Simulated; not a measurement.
# Electron–phonon scattering in Ag-Au-Ag stack of (111) layers, part 2 of 4

The plan: relax Ag-Au-Ag stack of (111) layers, check its phonons, and, if the lattice is stable, compute its Eliashberg function and ρ(T).

DFT PBE, scalar-relativistic, plane waves, PAW.

So far: Set-up; Relaxing cell and atoms.

## Step 3: Relaxing tightly for phonons

Residual forces and stress shift phonon frequencies, so the cell is relaxed again, with tight thresholds and the mesh and smearing of this input.

Input file input.yaml:

```yaml
crystal:
  lattice:
    - [2.8503103167, 0.0, 0.0]
    - [-1.4251551584, 2.468441143, 0.0]
    - [0.0, 0.0, 33.22235726]
  atoms:
    - { symbol: Ag, position: [0.0, 0.0, 0.1601668441] }
    - { symbol: Au, position: [0.3333333333, 0.6666666667, 0.2364549252] }
    - { symbol: Ag, position: [0.6666666667, 0.3333333333, 0.3127430063] }
  periodic: [true, true, false]
kpoints:
  mp_grid: { grid: [12, 12, 1] }
hamiltonian:
  xc: pbe
scf:
  occupations: { method: methfessel_paxton, width: 0.2 }
output:
  forces: true
  stress: true
  eigenvalues: true
  write_density: true
  write_potential: true
  elf: true
  volumetric_format: npy
relax:
  adjacent_minimum: "off"
  f_tol: 0.001
  max_steps: 60
  cell: { stress_2d_tol: 0.002 }
```

On the command line:

```
$ dft run input.yaml --threads 8 --pin off --max-ram 16384MiB --backend cpu --events-out ev --progress --plain --runs-dir out
```

Numbers of over 12 decimals in the logs are rounded to 6 here.

Log:

```text
[the first part of the log is left out]
  E_paw        = -17511.796060  (= ΣΔE_a)
  E_vpaw       = -1186.618036  (= ΣTr[D̂ρ^β])
  E_aug_tail   = 0.002076  (compensation charges beyond the density's cutoff)
  E_ewald      = 114908.476004
  E_smearing   = 0.004298  (= −TS)
  E_closure    = 0.000000  (closes the sum)
  Σ components = -28329.751069   (vs F -28329.751069, Δ=0.00e0)
[...]
--- 2D stress c σ (N/m, compression-positive) ---
        0.000150      -0.000000       0.000000
       -0.000000       0.000150      -0.000000
        0.000000      -0.000000       0.000000
  P = ½ c Tr σ = 0.0001 N/m
--- Band table (eV; the first three rows and the last of 19) ---
[...]
° read free of the cell's end (the report's vacuum.weakly_bound_levels)
--- Relaxed structure (4 steps of the walk, 4 accepted, 1 SCFs on fresh bases) ---
[...]
cell:  # Å, volume = 233.6763 Å³
    - [2.849881, 2.886313072732328e-11, 0]
    - [-1.424941, 2.468070, 0]
    - [0, 0, 33.22235726]
  atoms:
    - { symbol: Ag, position: [0, 0, 0.160126] }
    - { symbol: Au, position: [0.333333, 0.666667, 0.236455] }
    - { symbol: Ag, position: [0.666667, 0.333333, 0.312784] }
```

The job ended after 13 s (8 threads of Arm Neoverse V1, shared host; peak memory 0.81 GiB; 92 s of CPU time).

Little changed from the start: no atom moved by 0.005 Å and no cell edge by 0.1 %.

Electrostatic potential energy in the ca plane at fractional y = 0.000, with atoms of Ag within 0.2 Å of it. With pseudopotentials it is smooth inside the atoms' cores, unlike the true potential.

Ten even steps from '0' (-34 eV) to '9' (0 eV), each cell a mean:
```
99999999999840000589888999998899999999999999
99999999999972003788877889987789999999999999
99999999999987557898633688875578999999999999
99999999999998888997511578853358999999999999
99999999999998778998522588863368999999999999
99999999999985225888755789876678999999999999
99999999999851001689888899988889999999999999
99999999999840000489988999999999999999999999
```
Columns run along c (16.0 Å, from fractional 0.00 to 0.48 of the cell; values clipped at the 3rd and 97th percentile), rows up along a (2.8 Å). Atoms in or near the plane, at fractional coordinates: Ag at (0.16, 0.00).

Valence density in the ca plane at fractional y = 0.000, with atoms of Ag within 0.2 Å of it. It is the smooth field of the valence electrons, not physical close to the nuclei.

Values in e/Å³, 5 rows by 16 columns, each cell a mean:
```
 0  0  0  0  1 10  1  0  0  0  0  0  0  0  0  0
 0  0  0  0  0  1  0  1  1  0  1  0  0  0  0  0
 0  0  0  0  0  0  0  1  1  0  1  0  0  0  0  0
 0  0  0  0  0  3  0  0  0  0  0  0  0  0  0  0
 0  0  0  0  2 13  1  0  0  0  0  0  0  0  0  0
```
Columns run along c (16.0 Å, from fractional 0.00 to 0.48 of the cell), rows up along a (2.8 Å). Atoms in or near the plane, at fractional coordinates: Ag at (0.16, 0.00).

ELF in the ca plane at fractional y = 0.000, with atoms of Ag within 0.2 Å of it. It is the smooth field of the valence electrons, not physical close to the nuclei.

Ten even steps from '0' (0.00) to '9' (0.79), each cell a mean:
```
00000000011247996322222211122222110000000000
00000000011235664212233221122222110000000000
00000000011122332122344321123322211000000000
00000000001122222123455432234432211000000000
00000000001122222123455432234432211000000000
00000000011223443212333321122222110000000000
00000000011236776312222221122222110000000000
00000000011247997421222211122222210000000000
```
Columns run along c (16.0 Å, from fractional 0.00 to 0.48 of the cell), rows up along a (2.8 Å). Atoms in or near the plane, at fractional coordinates: Ag at (0.16, 0.00).

## Step 4: Lattice stability: q 2×2×1, k 6×6×1

Couplings are defined for a stable lattice alone, so phonons come first.

Input file input.yaml:

```yaml
crystal:
  lattice:
    - [2.8498812357, 0.0, 0.0]
    - [-1.4249406179, 2.4680695478, 0.0]
    - [0.0, 0.0, 33.22235726]
  atoms:
    - { symbol: Ag, position: [0.0, 0.0, 0.1601258045] }
    - { symbol: Au, position: [0.3333333333, 0.6666666667, 0.2364549252] }
    - { symbol: Ag, position: [0.6666666667, 0.3333333333, 0.3127840459] }
  periodic: [true, true, false]
kpoints:
  mp_grid: { grid: [6, 6, 1] }
hamiltonian:
  xc: pbe
scf:
  occupations: { method: methfessel_paxton, width: 0.2 }
output:
  eigenvalues: true
phonons:
  method: dfpt
  qmesh: [2, 2, 1]
  temperatures: { t_max: 1000, t_step: 50 }
  qpath:
    path:
      - [0.0, 0.0, 0.0]
      - [0.5, 0.0, 0.0]
      - [0.33333333, 0.33333333, 0.0]
      - [0.0, 0.0, 0.0]
    npoints: 10
```

Log:

```text
Warning: crystal.symmetry: narrowed to the stabiliser of the run's FFT grids — unitary ops 12 → 6. A phonons.method: dfpt run fills in the rows of the dynamical matrix that it does not solve by its symmetry operations, which is exact only for operations that map its FFT grids onto themselves: filled in by any other, the frequencies could depend on the order in which like atoms are typed, or, by more than the grids' own error, on where the crystal sits among the grids' points. Excluded: 6 operations. The run can therefore solve more perturbations, solve them on more k-points, or both, and cost more. [rest of the remark cut]
[...]
Crystal: 3 atoms, lattice volume = 233.676 Å³
Basis set: ecut = 420 eV, 4587 PW (Γ), exchange–correlation on 40×40×450 points (8 copies of the dense FFT grid, shifted against one another)
Bands: 35, of which v1, the nominal top of the filled ones, is band 29 counted from 1 (28 counted from 0)
Symmetry: 12 space group operations
k-points: 7 of 36 (irreducible under 6 space group operations, time reversal used)
[...]
SCF iter   1: F=—  HF=-28329.659128 eV  |F-HF|=—  |Δ(HF+E_count)|=         —  Δρ=1.62e-3  dr2=1.67e-2  ethr=1.77e-3  ⟨swp⟩=13.4  Hψ=1754  notcnv=0
[...]
SCF iter  14: F=-28329.660597 eV  HF=-28329.660597 eV  |F-HF|=1.75e-10  |Δ(HF+E_count)|=  8.73e-11  S|Δr|=    0.00e0  Δρ=2.68e-8  dr2=2.48e-12  ethr=1.00e-12  ⟨swp⟩=19.7  Hψ=1843  notcnv=0
SCF 1 converged in 14 iterations: F = -28329.660597 eV  dr2 = 2.48e-12
[...]
phonons: the bands overlap, so this run is a metal and interpolates without the dipole-dipole term. If the crystal is really an insulator or semiconductor, its LO-TO splitting is missing
NSCF: frozen V_eff on 7 k-points
WARN: eigensolver did not converge (k=4): 1 band(s) unlocked after 2 eigensolves, warm-restarted (20 sweeps on the last) at ethr=2.88e-12 eV (storage-precision floor; scheduled 1.00e-12 eV) (lowest unlocked band 34, counted from 0; max residual 8.36e-6 eV among the unlocked bands, 8.36e-6 eV over every band; other slots of this pass that fall short are told together in one closing line; warning suppressed until the next SCF loop or pass starts)
[...]
DFPT response loops at q = (0, 0, 0) (fractional): preconditioner auto → none (partly filled bands, converged f_vac=0.732); β = 0.50; Broyden in place of MSR1
[...]
SCF converged after 14 iterations
Stability not checked: this state was not tested for a lower state beside it, because cold or Methfessel-Paxton smearing, or corrected tetrahedra, fill the levels in a way that the test cannot read (fill_not_monotonic; see scf.lower_state_search)
Free energy (F): -28329.660597 eV
[...]
Internal energy: -28329.633819 eV  (E = F + TS)
E sigma→0 (E₀):  -28329.653903 eV
Entropy (-TS):   -0.026778 eV (-8.926 meV/atom)
Fermi energy:    -4.533819 eV
[...]
--- Band table (eV; the first three rows and the last of 7) ---
  k-point 0: bands = [... 25 lower, -7.9739, -7.9739, -7.2769, -7.2769, -6.4062, -4.6501, -0.7147 (-0.7171°), -0.1949 (-0.2240°), ... 2 higher]
  k-point 1: bands = [... 25 lower, -8.1799, -7.9768, -7.3111, -7.2448, -5.6695, -3.1913, -0.1511 (-0.1525°), 0.5111 (0.4793°), ... 2 higher]
  k-point 2: bands = [... 25 lower, -7.7053, -7.3944, -7.1529, -5.9736, -3.9679, -0.4723, 1.5820 (1.5816°), 2.4211 (2.4131°), ... 2 higher]
  k-point 6: bands = [... 25 lower, -7.7822, -7.3400, -1.7645, -0.3789, -0.3789, 0.1247, 1.1599, 1.1599, ... 2 higher]
  ° read free of the cell's end (the report's vacuum.weakly_bound_levels)
--- Phonons (Γ-DFPT): 6 representative perturbations + reference (Σ response iterations 26) ---
  ASR residual: 5.325e-5 → 0.000e0 eV/Å²; symmetrization residual: 4.032e-5 eV/Å²
  The last average, over the group as it would stand without the narrowing to the FFT grids, took up to 9.432e-6 eV/Å² of the zone centre's force constants
  ASR residual per site (eV/Å²): 4.57e-5 4.74e-5 5.33e-5
  Γ frequencies (cm⁻¹): 0.00 0.00 0.00 20.60 22.05 22.05 38.24 38.24 98.01
--- Phonons (arbitrary-q DFPT): 2 irreducible q on the 2×2×1 mesh ---
  q = [0.0000, 0.0000, 0.0000] (star 1, of the zone-centre solve; hermiticity 2.22e-5, symmetrization 7.46e-11, taken by the last average 2.59e-6): -0.00 -0.00 0.00 20.60 22.05 22.05 38.24 38.24 98.01
  q = [0.0000, -0.5000, 0.0000] (star 3, 9 solved perturbations on 13 of 36 k-point pairs; hermiticity 1.37e-5, symmetrization 6.18e-6, taken by the last average 1.09e-6): 42.09 48.20 50.45 65.35 91.58 92.09 147.15 160.41 164.66
  sum rule: each row above includes the acoustic sum rule's correction from the zone centre's row sums; it moved no ω² by more than (0.37 cm⁻¹)²
  mesh force constants: q→R imaginary residual 8.10e-18; ASR residual 5.325e-5 → 0.000e0 eV/Å²; symmetrization residual 3.553e-15 eV/Å²
  interpolated dispersion: 31 rows × 9 modes
  density of states and harmonic sums: on the 26×26×1 q-mesh, interpolated from the force constants of a 2×2×1 supercell (no non-analytic term)
  largest difference from the sums on the solved wave vectors: F 1.09e-1 eV, S 1.67e-4 and C_V 5.74e-5 eV/K
  zero-point energy: 0.047112 eV/cell   skipped modes (ω ≤ 0): 10, of them read as no rigid motion or as one in doubt: 7 (7.988e-2 modes/cell left out, lowest -8.18 cm⁻¹)   left out of the sums: 9.37e-3 of the cell's modes: C_V's classical limit lies that fraction below 3 k_B per atom; for a crystal, a wire or a layer, F and S can be off by more, and a phonons.interpolated_qmesh denser along its periods is the remedy for the sampling
```

Wall time 33 s (8 threads); peak memory 1.2 GiB.

Reading the cycles: dr2 is the Hartree energy of the density residual (eV), the measure of convergence; HF is the Harris–Foulkes estimate of the energy, which meets the free energy F at convergence.

This step gave:

- zero point energy: 0.04711 eV/cell
- share of imaginary modes in the plain interpolation between solved wavevectors: 0.0076
- highest frequency, solved or plainly interpolated: 164.7 cm⁻¹

Solved on the 2×2×1 mesh alone; all other wavevectors are interpolated. The phonon branches at the labelled points (cm⁻¹):

```
  point  branch 1  branch 2  branch 3  branch 4  branch 5  branch 6  branch 7  branch 8  branch 9
      Γ         0         0         0        21        22        22        38        38        98
halfway        18        38        40        67        68        84       107       115       118
      M        42        48        50        65        92        92       147       160       165
halfway        43        48        61        81       110       112       139       155       158
      K        50        52        52       117       117       138       140       140       142
halfway        20        41        55        78        81        84       114       124       126
      Γ         0         0         0        21        22        22        38        38        98
```

The phonon branches as a text plot (rows in cm⁻¹):

```
    161 |                 **********
    154 |               **        ****
    147 |             **  ********   ****  *******
    140 |               **        **    ***       **
    132 |           ****            *****  *******
    125 |                            ****  **     ****
    118 |         ****              *    **  **
    111 |                          *    *      ***  *****
    104 |       ****            ***   **   **  ***    ***
     96 |*********            ****   *       **   **  ***********
     89 |       **      *******     *                 *****
     82 |     **********           *           ***  **   **
     75 |     **    ****          *               ****
     68 |     **  **    **********             *****  ***  **
     60 |   **  **             *******       **            **
     53 |   ****          *****       *********     **   ****
     46 | ******    *********************  **  *****  ***  *****
     39 |*****  ****      ******             **     *************
     32 | **  ****    ****                     ***       **  ***
     24 |*******    **                            **       ******
     17 |*****    **                                *****    ****
     10 | **    **                                       **  ***
      3 |*    **                                                *
     -4 | ****                                             *****
         Γ                   M           K                      Γ
```

Among the solved wavevectors the lowest mode, translations apart, is 20.6 cm⁻¹, so these are real on this k mesh.

[end of part 2 of 4]

[Logs are printed without paths, hosts, clocks, repeated set-up lines and the standing remarks that a program may print on its own settings, such as how far it seeks lower states.]

[Hosts, paths, dates, database ids (printed as entryN), source tags and the programs' standing remarks are cut or masked in the printed files.]
